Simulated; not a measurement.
# 1T-BiSI bilayer (AA) in a perpendicular field, part 2 of 3

Aim: how the 1T-BiSI bilayer (AA) screens a field along its normal, and what the field does to its bands. A positive field points along +c.

Plane-wave DFT, PBEsol-D3(BJ), built-in PAW (the session's first sound run).

So far. Step 2 (Relaxing the slab): The lattice constant a goes from 4.237 to 4.059 Å.

## (3) Single point, field 0, start network

A sawtooth potential applies the field, turning back in the middle of the vacuum. With the dipole correction the typed value is the field outside the slab. The induced dipole is small, so the SCF threshold is tight.

The cell differs from the one that the last finished run ended in (c 49.193 → 27.826 Å).

File input.yaml:

```yaml
crystal:
  lattice:
    - [4.0590101373, 0.0, 0.0]
    - [-2.0295050686, 3.5152058931, 0.0]
    - [0.0, 0.0, 27.8263941135]
  atoms:
    - { symbol: I, position: [0.6666666667, 0.3333333333, 0.3234339298] }
    - { symbol: Bi, position: [0.0, 0.0, 0.4013997244] }
    - { symbol: S, position: [0.3333333333, 0.6666666667, 0.4506772613] }
    - { symbol: I, position: [0.6666666667, 0.3333333333, 0.5495009064] }
    - { symbol: Bi, position: [0.0, 0.0, 0.627362794] }
    - { symbol: S, position: [0.3333333333, 0.6666666667, 0.6765660702] }
kpoints:
  mp_grid: { grid: [12, 12, 1] }
  band_path:
    path: [[0, 0, 0], [0.5, 0, 0], [0.33333333, 0.33333333, 0], [0, 0, 0]]
    npoints: 16
hamiltonian:
  xc: pbesol
  dispersion: d3bj
scf:
  occupations: { method: fermi_dirac, width: 0.02585 }
  convergence: { dr2_threshold: 1.0e-10 }
efield:
  axis: 3
  dipole_correction: true
  ramp_position: 0.97
  ramp_width: 0.06
  amplitude: 0
output:
  dos: { projected: true, e_range: [-6, 5] }
  bader: true
  write_potential: true
  write_density: true
  volumetric_format: npy
  elf: true
```

The run is started by

```sh
dft run input.yaml --threads 4 --pin off --max-ram 6144MiB --backend cpu --events-out ev --progress --plain --runs-dir out
```

Numbers of over 12 decimals in the logs are rounded to 6 here.

Output:

```text
[...]
Crystal: 6 atoms, lattice volume = 397.034 Å³
Basis set: ecut = 420 eV, 7761 PW (Γ)
Bands: 46, of which v1, the nominal top of the filled ones, is band 38 counted from 1 (37 counted from 0)
Symmetry: 6 space group operations
[...]
k-points: 19 of 144 (time reversal used)
[...]
SCF iter   1: F=—  HF=-41122.384867 eV  |F-HF|=—  |Δ(HF+E_count)|=         —  Δρ=2.48e-3  dr2=6.27e-2  ethr=1.77e-3  p=-0.012 e·Å  D=-5.45e-3 V/Å  ΔV_dip=0.15 eV  dr2_dipole=1.18e-2  V_vac-E_F(+/−)=5.21/5.06 eV  ⟨swp⟩=13.6  Hψ=4819  notcnv=0  defer=1
efield: sawtooth ramp at fractional position 0.9700 (set: `efield.ramp_position`, or a place that a band, a saddle search or an elastic batch's reference lends), width 0.0600; the density the first Hamiltonian is built on has a dipole p = -0.012 e·Å; the dipole correction subtracts the counter field D = -5.45e-3 V/Å, which shifts the + side's vacuum level by +0.15 eV against the − side's; the planar-averaged density in the ramp window peaks in size at 8.1e-6 e/Å³
[...]
SCF iter   2: F=—  HF=-41122.372230 eV  |F-HF|=—  |Δ(HF+E_count)|=   1.26e-2  Δρ=1.15e-3  dr2=1.57e-2  ethr=8.24e-5  p=-0.061 e·Å  D=-2.77e-2 V/Å  ΔV_dip=0.77 eV  dr2_dipole=3.55e-3  V_vac-E_F(+/−)=5.58/4.81 eV  ⟨swp⟩=3.5  Hψ=1482  notcnv=0  defer=38
[...]
SCF iter  13: F=-41122.371030 eV  HF=-41122.371030 eV  |F-HF|=8.00e-11  |Δ(HF+E_count)|=  7.28e-12  Δρ=4.87e-8  dr2=7.34e-11  ethr=1.00e-12  p=-0.062 e·Å  D=-2.81e-2 V/Å  ΔV_dip=0.78 eV  dr2_dipole=3.34e-11  V_vac-E_F(+/−)=5.58/4.80 eV  ⟨swp⟩=1.5  Hψ=1808  notcnv=0
SCF 1 converged in 13 iterations: F = -41122.371030 eV  dr2 = 7.34e-11
[...]
NSCF: frozen V_eff on 49 k-points
efield: sawtooth ramp at fractional position 0.9700 (kept from the solve that this one continues, or follows in the run), width 0.0600; the density the first Hamiltonian is built on has a dipole p = -0.062 e·Å; the dipole correction subtracts the counter field D = -2.81e-2 V/Å, which shifts the + side's vacuum level by +0.78 eV against the − side's; the planar-averaged density in the ramp window peaks in size at 9.6e-6 e/Å³
[...]
SCF converged after 13 iterations
Free energy (F): -41122.371030 eV
[...]
Internal energy: -41122.371030 eV  (E = F + TS)
E sigma→0 (E₀):  -41122.371030 eV
Fermi energy:    0.898574 eV
Dipole field:    D = -0.028149 V/Å  (p = -0.061763 e·Å, saw-weighted, corrected)
Work function:   Φ+ = 5.5798 eV   Φ− = 4.7966 eV
Levels:          The Fermi level and band energies are counted from a zero that moves with the ramp; work functions are not
[...]
--- Band table (eV; the first three rows and the last of 19) ---
  k-point 0: bands = [... 34 lower, -0.5486, -0.3048, -0.3048, -0.2083, 1.6840, 2.1905, 2.5747, 2.5747, ... 4 higher]
  k-point 1: bands = [... 34 lower, -0.5823, -0.3253, -0.2602, -0.0313, 1.8856, 2.2445, 2.6540, 2.6899, ... 4 higher]
  k-point 2: bands = [... 34 lower, -0.6841, -0.3938, -0.2577, 0.0287, 1.9907, 2.4144, 2.9632, 2.9685, ... 4 higher]
  k-point 18: bands = [... 34 lower, -1.1132, -1.0903, -0.9367, -0.2772, 3.0843, 3.1182, 3.7825, 3.8716, ... 4 higher]
--- Bader charges: 6 sites ---
  site symbol  charge [e]  shift [e]
     0      I     -0.3981     0.0000
     1     Bi      1.1461     0.0002
     2      S     -0.7635     0.0002
     3      I     -0.3759     0.0000
     4     Bi      1.1489     0.0002
     5      S     -0.7576     0.0002
  estimated error of the sums over rays = 2.2e-4 e
```

Wall time 17 s (4 threads of Intel Xeon 6975P-C (Granite Rapids), shared host); peak memory 1.2 GiB.

In the SCF lines HF is the Harris–Foulkes energy and dr2 the Hartree energy of the density residual, in eV; the loop may stop once dr2 is under the threshold and the program's other checks hold. Hψ counts applications of the Hamiltonian.

Numbers from this step:

| Property | Result |
| --- | --- |
| gap on the k-mesh | 1.652 eV |
| dipole along the normal | -0.06176 e·Å |
| gap along the path | 1.639 eV |
| smallest direct gap along the path | 1.862 eV |
| step between the vacuum levels | 0.7833 eV |
| ionisation energy, upper face | 6.434 eV |
| electron affinity, upper face | 4.794 eV |
| ionisation energy, lower face | 5.650 eV |
| gap, the smaller of path and mesh | 1.639 eV |

Running mean over a fixed 2.8 Å (it still follows the layers) of the planar mean; the ramp of the sawtooth is left out. The electron's electrostatic potential energy less the Fermi level by z:

```csv
z (Å),electron's electrostatic potential energy less the Fermi level (eV)
4,4.80
5,4.79
6,4.75
7,3.84
8,1.49
9,-0.771
10,-4.77
11,-6.95
12,-6.86
13,-1.41
14,0.513
15,-0.0136
16,-3.27
17,-6.33
18,-7.12
19,-2.36
20,2.50
21,5.25
22,5.56
23,5.58
24,5.58
```

The density of states has structure finer than the step of the table below, so its rows give means over 0.25 eV, whole bins alone (the curve runs from -6 to 2.77 eV). Peaks (eV: height): -2.830: 9.90, -2.280: 9.01, -1.970: 20.1, -0.870: 15.0, 1.800: 8.85, 2.520: 16.8, 2.600: 14.5.

The density of states by energy, zero at the Fermi level of the run, which the smearing sets inside the gap; means over each step:

energy (eV), density of states (states/eV a cell) and a bar:
```
    -5.75        0.0 
    -5.50        0.9 ###
    -5.25        2.9 #########
    -5.00        2.9 #########
    -4.75        4.6 ##############
    -4.50        4.0 ############
    -4.25        5.0 ################
    -4.00        4.9 ################
    -3.75        4.8 ###############
    -3.50        6.0 ###################
    -3.25        4.5 ##############
    -3.00        4.5 ##############
    -2.75        6.2 ###################
    -2.50        5.7 ##################
    -2.25        5.8 ##################
    -2.00        9.5 ##############################
    -1.75        5.2 ################
    -1.50        7.2 #######################
    -1.25        6.3 ####################
    -1.00        4.5 ##############
    -0.75        1.1 ###
    -0.50        0.0 
    -0.25        0.0 
     0.00        0.0 
     0.25        0.0 
     0.50        0.0 
     0.75        0.0 
     1.00        0.6 ##
     1.25        2.9 #########
     1.50        2.7 #########
     1.75        5.0 ################
     2.00        5.0 ################
     2.25        5.2 ################
     2.50        9.4 #############################
```

Projected DOS per atom over height of the atomic layer and energy from the Fermi level. Layers: I Bi S I Bi S from below.

Values in states/eV, 22 rows by 6 columns, each cell a mean:
```
0.55 2.50 1.21 0.40 1.97 0.87
0.41 1.81 0.75 0.23 1.26 0.49
0.33 1.51 0.53 0.38 1.39 0.46
0.34 1.20 0.34 0.14 0.64 0.16
0.13 0.48 0.08 0.01 0.06 0.02
0.00 0.00 0.00 0.00 0.00 0.00
0.00 0.00 0.00 0.00 0.00 0.00
0.00 0.00 0.00 0.00 0.00 0.00
0.00 0.00 0.00 0.01 0.00 0.02
0.28 0.14 0.67 1.11 0.35 1.43
1.37 0.31 1.25 2.31 0.27 1.39
2.12 0.23 1.03 2.02 0.15 1.13
1.84 0.27 1.11 1.70 0.19 1.28
1.94 0.20 1.09 0.86 0.41 1.26
1.39 0.29 1.02 0.71 0.44 1.02
0.92 0.54 0.89 1.09 0.86 1.18
0.85 0.74 1.09 0.76 0.62 0.69
0.81 0.78 0.98 0.94 0.82 0.70
0.59 0.76 0.81 0.62 0.68 0.55
0.43 0.64 0.63 0.56 0.64 0.47
0.40 0.67 0.61 0.17 0.10 0.06
0.00 0.00 0.00 0.00 0.00 0.00
```
Columns: height of the atomic layer (Å) from 9 to 18.8 (not evenly spaced); rows upwards: energy from the Fermi level (eV) from -5.96 to 2.77.

Electronic bands along the path, in eV, zero at the Fermi level of the run, which the smearing sets inside the gap:

```
  point  band 35  band 36  band 37  band 38  band 39  band 40  band 41  band 42
      Γ    -1.45    -1.20    -1.20    -1.11     0.79     1.29     1.68     1.68
halfway    -1.73    -1.51    -1.40    -1.01     1.15     1.73     2.34     2.47
      M    -2.12    -2.00    -1.62    -1.43     1.19     1.78     2.48     2.61
halfway    -2.31    -2.03    -1.44    -1.31     1.92     2.09     2.55     2.63
      K    -2.01    -1.99    -1.84    -1.18     2.19     2.22     2.88     2.97
halfway    -1.95    -1.66    -1.19    -0.91     1.66     1.95     2.14     2.39
      Γ    -1.45    -1.20    -1.20    -1.11     0.79     1.29     1.68     1.68
```

Electrostatic potential energy in the ca plane at fractional y = 0.000, with atoms of Bi within 0.2 Å of it. With pseudopotentials it is smooth inside the atoms' cores, unlike the true potential.

Ten even steps from '0' (-73 eV) to '9' (6 eV), each cell a mean:
```
99999999999999999999998400027999999999986100
99999999999999999999998741268999999999998522
99999999999999999999999877789999999999999877
99999999999999999999999999999999999999999999
99999999999999999998999999999999999988999999
99999999999999999998899999999999999988999999
99999999999999999999999999999999999999999999
99999999999999999999999988889999999999999888
99999999999999999999999864578999999999998755
99999999999999999999998610047999999999997300
99999999999999999999998400017899999999986100
```
Columns run along c (16.0 Å, from fractional 0.07 to 0.65 of the cell; values clipped at the 3rd and 97th percentile), rows up along a (4.1 Å). Atoms in or near the plane, at fractional coordinates: Bi at (0.40, 0.00), Bi at (0.63, 0.00).

ELF in the ca plane at fractional y = 0.000, with atoms of Bi within 0.2 Å of it. It is the smooth field of the valence electrons, not physical close to the nuclei.

Ten even steps from '0' (0.00) to '9' (0.76), each cell a mean:
```
00000000000000002453115521000000013541135310
00000000000012222355445321000012223555454311
00000000001356664345544333100256643345543343
00000000013689997422334576411489985323335677
00000000125899999621135888511699997411247898
00000000125899999621136898511699998411257999
00000000024799998521234787411599996322246888
00000000012578875334443455200378864334434555
00000000000134432345554322100134432455554322
00000000000001112454235421000001113553245310
00000000000000002552314531000000014542325410
```
Columns run along c (16.0 Å, from fractional 0.14 to 0.71 of the cell), rows up along a (4.1 Å). Atoms in or near the plane, at fractional coordinates: Bi at (0.40, 0.00), Bi at (0.63, 0.00).

Valence density in the ca plane at fractional y = 0.000, with atoms of Bi within 0.2 Å of it. It is the smooth field of the valence electrons, not physical close to the nuclei.

Ten steps, logarithmic in the rise over the least value, from '0' (0.0 e/Å³) to '9' (7.5 e/Å³), each cell a mean:
```
00000000000000000000123689974210000001135899
00000000000000000011123578753210000111124678
00000000000000000112222345432211001122222344
00000000000000001223322222222221111233222222
00000000000000001233332111223322112333322111
00000000000000001233332111223322112333321111
00000000000000001233322112222221112233322122
00000000000000001122222233332211011222222333
00000000000000000111122456643210000111223566
00000000000000000001113689864210000011124789
00000000000000000000123799984210000001135899
```
Columns run along c (16.0 Å, from fractional 0.07 to 0.65 of the cell), rows up along a (4.1 Å). Atoms in or near the plane, at fractional coordinates: Bi at (0.40, 0.00), Bi at (0.63, 0.00).

The gap is 1.64 eV, with the valence edge 6.43 eV and the conduction edge 4.79 eV under the upper vacuum level. Spin-orbit coupling, left out in this run, matters for the bands of elements this heavy.

## (4) Atoms held, field 0.1 V/Å

Changes to input.yaml since step 3:

```diff
@@ -26,8 +26,6 @@
   dipole_correction: true
-  ramp_position: 0.97
-  ramp_width: 0.06
-  amplitude: 0
+  ramp_position: 0.9551
+  ramp_width: 0.0776
+  amplitude: 0.1
 output:
-  dos: { projected: true, e_range: [-6, 5] }
-  bader: true
   write_potential: true
@@ -35,2 +33 @@
   volumetric_format: npy
-  elf: true
```

Output:

```text
[...]
Crystal: 6 atoms, lattice volume = 397.034 Å³
Basis set: ecut = 420 eV, 7761 PW (Γ)
Bands: 46, of which v1, the nominal top of the filled ones, is band 38 counted from 1 (37 counted from 0)
Symmetry: 6 space group operations
[...]
k-points: 19 of 144 (time reversal used)
[...]
k-point 0: bands = [... 34 lower, -0.5636, -0.2692, -0.2692, -0.1938, 1.6510, 2.2318, 2.5509, 2.5509, ... 4 higher]
  k-point 1: bands = [... 34 lower, -0.6182, -0.2898, -0.2246, -0.0130, 1.8588, 2.2758, 2.6366, 2.6660, ... 4 higher]
  k-point 2: bands = [... 34 lower, -0.7175, -0.3596, -0.2676, 0.0721, 1.9700, 2.4553, 2.9396, 2.9432, ... 4 higher]
  k-point 18: bands = [... 34 lower, -1.0990, -1.0633, -0.9498, -0.2507, 3.0717, 3.1144, 3.7583, 3.8931, ... 4 higher]
[key lines of the parts left out:]
SCF converged after 15 iterations
Free energy (F): -41122.369217 eV
Fermi energy:    0.903251 eV
Dipole field:    D = 0.011614 V/Å  (p = 0.025483 e·Å, saw-weighted, corrected)
```

Elapsed: 10 s, on 4 threads; peak memory 1 GiB; 40 s of CPU time.

The dipole is 0.0255 e·Å, 0.0872 e·Å from its value without field, and the gap 1.557 eV.

## (5) Single point, field -0.1 V/Å

Changes to input.yaml since step 4:

```diff
@@ -28,3 +28,3 @@
   ramp_width: 0.0776
-  amplitude: 0.1
+  amplitude: -0.1
 output:
```

Output:

```text
[...]
Crystal: 6 atoms, lattice volume = 397.034 Å³
Basis set: ecut = 420 eV, 7761 PW (Γ)
Bands: 46, of which v1, the nominal top of the filled ones, is band 38 counted from 1 (37 counted from 0)
Symmetry: 6 space group operations
[...]
k-points: 19 of 144 (time reversal used)
[...]
k-point 0: bands = [... 34 lower, -0.5049, -0.3298, -0.3298, -0.2101, 1.7253, 2.1587, 2.6057, 2.6057, ... 4 higher]
  k-point 1: bands = [... 34 lower, -0.5397, -0.3499, -0.2914, -0.0343, 1.9191, 2.2213, 2.6814, 2.7207, ... 4 higher]
  k-point 2: bands = [... 34 lower, -0.6448, -0.4163, -0.2415, -0.0019, 2.0175, 2.3849, 2.9936, 2.9999, ... 4 higher]
  k-point 18: bands = [... 34 lower, -1.1148, -1.1055, -0.9182, -0.2914, 3.1029, 3.1270, 3.8128, 3.8607, ... 4 higher]
[key lines of the parts left out:]
SCF converged after 16 iterations
Free energy (F): -41122.381566 eV
Fermi energy:    0.905069 eV
Dipole field:    D = -0.067885 V/Å  (p = -0.148949 e·Å, saw-weighted, corrected)
```

Run time: 10 s. Hardware: 4 threads; peak memory 1 GiB; 40 s of CPU time.

The dipole is -0.149 e·Å, -0.0872 e·Å from its value without field, and the gap 1.720 eV.

## (6) Atoms held, field 0.5 V/Å

Changes to input.yaml since step 5:

```diff
@@ -26,5 +26,5 @@
   dipole_correction: true
-  ramp_position: 0.9551
-  ramp_width: 0.0776
-  amplitude: -0.1
+  ramp_position: 0.8964
+  ramp_width: 0.195
+  amplitude: 0.5
 output:
```

Output:

```text
[...]
Crystal: 6 atoms, lattice volume = 397.034 Å³
Basis set: ecut = 420 eV, 7761 PW (Γ)
Bands: 46, of which v1, the nominal top of the filled ones, is band 38 counted from 1 (37 counted from 0)
Symmetry: 6 space group operations
[...]
k-points: 19 of 144 (time reversal used)
[...]
k-point 0: bands = [... 34 lower, -0.4537, -0.1499, -0.1499, -0.1094, 1.4894, 2.3729, 2.4237, 2.4237, ... 4 higher]
  k-point 1: bands = [... 34 lower, -0.6975, -0.1697, -0.1553, 0.0999, 1.7160, 2.3209, 2.5387, 2.5942, ... 4 higher]
  k-point 2: bands = [... 34 lower, -0.8728, -0.3356, -0.2406, 0.2345, 1.8479, 2.6013, 2.7992, 2.8126, ... 4 higher]
  k-point 18: bands = [... 34 lower, -1.0511, -1.0411, -0.9590, -0.1468, 2.9745, 3.0422, 3.6236, 3.9822, ... 4 higher]
[key lines of the parts left out:]
SCF converged after 16 iterations
Free energy (F): -41122.449254 eV
Fermi energy:    0.902926 eV
Dipole field:    D = 0.170867 V/Å  (p = 0.374907 e·Å, saw-weighted, corrected)
```

The job ended after 11 s (4 threads; peak memory 1 GiB).

The dipole is 0.375 e·Å, 0.437 e·Å from its value without field, and the gap 1.224 eV.

## (7) Single point, field -0.3 V/Å

Changes to input.yaml since step 6:

```diff
@@ -26,6 +26,8 @@
   dipole_correction: true
-  ramp_position: 0.8964
-  ramp_width: 0.195
-  amplitude: 0.5
+  ramp_position: 0.9525
+  ramp_width: 0.0828
+  amplitude: -0.3
 output:
+  dos: { projected: true, e_range: [-6, 5] }
+  bader: true
   write_potential: true
@@ -33 +35,2 @@
   volumetric_format: npy
+  elf: true
```

Output:

```text
[...]
Crystal: 6 atoms, lattice volume = 397.034 Å³
Basis set: ecut = 420 eV, 7761 PW (Γ)
Bands: 46, of which v1, the nominal top of the filled ones, is band 38 counted from 1 (37 counted from 0)
Symmetry: 6 space group operations
[...]
k-points: 19 of 144 (time reversal used)
[...]
k-point 18: bands = [... 34 lower, -1.1372, -1.1175, -0.9055, -0.3185, 3.1174, 3.1199, 3.8209, 3.8454, ... 4 higher]
--- Bader charges: 6 sites ---
  site symbol  charge [e]  shift [e]
     0      I     -0.3796     0.0000
     1     Bi      1.1485     0.0002
     2      S     -0.7739     0.0002
     3      I     -0.3670     0.0000
     4     Bi      1.1493     0.0002
     5      S     -0.7772     0.0002
  estimated error of the sums over rays = 2.5e-4 e
[key lines of the parts left out:]
SCF converged after 16 iterations
Free energy (F): -41122.428797 eV
Fermi energy:    0.921481 eV
Dipole field:    D = -0.147379 V/Å  (p = -0.323372 e·Å, saw-weighted, corrected)
```

Wall time 17 s (4 threads); peak memory 1.1 GiB.

The dipole is -0.323 e·Å, -0.262 e·Å from its value without field, and the gap 1.808 eV.

## (8) Response, atoms held

This step: plane-wave DFT, PBEsol-D3(BJ), built-in PAW; response to a field along the normal, atoms held.

The dipoles give the slope, and the difference of two potentials shows where the field is screened.

This step gave:

```
equivalent conductor thickness p/(ε₀AE) : 11.06 Å
distance between the outer atoms        : 9.826 Å
```

Dipole of the cell against applied field:

```
applied field (V/Å)  dipole of the cell (e·Å)
             -0.300                    -0.323
             -0.100                    -0.149
              0.000                   -0.0618
              0.100                    0.0255
              0.500                     0.375
```

Local field over the applied field, running mean. From the potentials at -0.1 and 0.1 V/Å; running mean over 2.5 Å. Table of local field over applied field by z:

| z (Å) | local field over applied field |
| --- | --- |
| 4.5 | 0.999 |
| 5.0 | 0.996 |
| 5.5 | 0.987 |
| 6.0 | 0.962 |
| 6.5 | 0.901 |
| 7.0 | 0.781 |
| 7.5 | 0.616 |
| 8.0 | 0.435 |
| 8.5 | 0.266 |
| 9.0 | 0.136 |
| 9.5 | 0.0714 |
| 10.0 | 0.0511 |
| 10.5 | 0.0439 |
| 11.0 | 0.0429 |
| 11.5 | 0.0543 |
| 12.0 | 0.0813 |
| 12.5 | 0.135 |
| 13.0 | 0.200 |
| 13.5 | 0.236 |
| 14.0 | 0.233 |
| 14.5 | 0.198 |
| 15.0 | 0.137 |
| 15.5 | 0.0798 |
| 16.0 | 0.0532 |
| 16.5 | 0.0449 |
| 17.0 | 0.0401 |
| 17.5 | 0.0462 |
| 18.0 | 0.0699 |
| 18.5 | 0.130 |
| 19.0 | 0.252 |
| 19.5 | 0.422 |
| 20.0 | 0.600 |
| 20.5 | 0.761 |
| 21.0 | 0.886 |
| 21.5 | 0.955 |
| 22.0 | 0.985 |
| 22.5 | 0.995 |
| 23.0 | 0.998 |
| 23.5 | 1.000 |

Electrons, planar mean, per unit field. Induced electron density against z:

| z (Å) | induced electron density (e/Å³ per V/Å) |
| --- | --- |
| 4.5 | 4.9e-6 |
| 5.0 | 1.7e-5 |
| 5.5 | 5.4e-5 |
| 6.0 | 1.7e-4 |
| 6.5 | 5.0e-4 |
| 7.0 | 0.00133 |
| 7.5 | 0.00282 |
| 8.0 | 0.00351 |
| 8.5 | 0.00165 |
| 9.0 | 6.7e-4 |
| 9.5 | 1.1e-4 |
| 10.0 | -4.9e-4 |
| 10.5 | -1.6e-4 |
| 11.0 | 3.9e-4 |
| 11.5 | 5.0e-4 |
| 12.0 | -6.4e-4 |
| 12.5 | -9.6e-4 |
| 13.0 | -0.00151 |
| 13.5 | -0.00110 |
| 14.0 | 9.8e-4 |
| 14.5 | 0.00177 |
| 15.0 | 0.00106 |
| 15.5 | 7.1e-5 |
| 16.0 | -9.9e-5 |
| 16.5 | -4.3e-4 |
| 17.0 | 4.5e-5 |
| 17.5 | 6.5e-4 |
| 18.0 | 4.0e-5 |
| 18.5 | -0.00114 |
| 19.0 | -0.00143 |
| 19.5 | -0.00300 |
| 20.0 | -0.00297 |
| 20.5 | -0.00153 |
| 21.0 | -5.9e-4 |
| 21.5 | -2.0e-4 |
| 22.0 | -6.7e-5 |
| 22.5 | -2.1e-5 |
| 23.0 | -6.2e-6 |
| 23.5 | -1.8e-6 |

The smaller of the gaps on the path and on the k-mesh, counted as 0 under 0.03 eV. Gap against applied field:

```csv
applied field (V/Å),gap (eV)
-0.300,1.81
-0.100,1.72
0.000,1.64
0.100,1.56
0.500,1.22
```

By hand: between -0.1 and 0.1 V/Å the dipole changes by 0.1744 e·Å, a slope of 0.8722 e·Å²/V. A perfect conductor of thickness t has p = ε₀AEt, so t = 180.95 × 0.8722 / 14.268 = 11.06 Å (e/ε₀ = 180.95 V·Å, A in Å²).

The induced dipole is that of a conductor 11.06 Å thick.

(Continued in part 3 of 3.)

[Logs are printed without paths, hosts, clocks, repeated set-up lines and the standing remarks that a program may print on its own settings, such as how far it seeks lower states.]

[Hosts, paths, dates, database ids (printed as entryN), source tags and the programs' standing remarks are cut or masked in the printed files.]

[Maps of the electrostatic potential energy from the program leave out the sawtooth potential of an applied field or a dipole correction, so their vacuum need not be flat; planar profiles and work functions include it.]

[The density of states shown here was stored with 400 of the rows of the run's finer table, so its peaks can read low, often by over a quarter, or be missed, and its means over a window can be off by a tenth or more.]
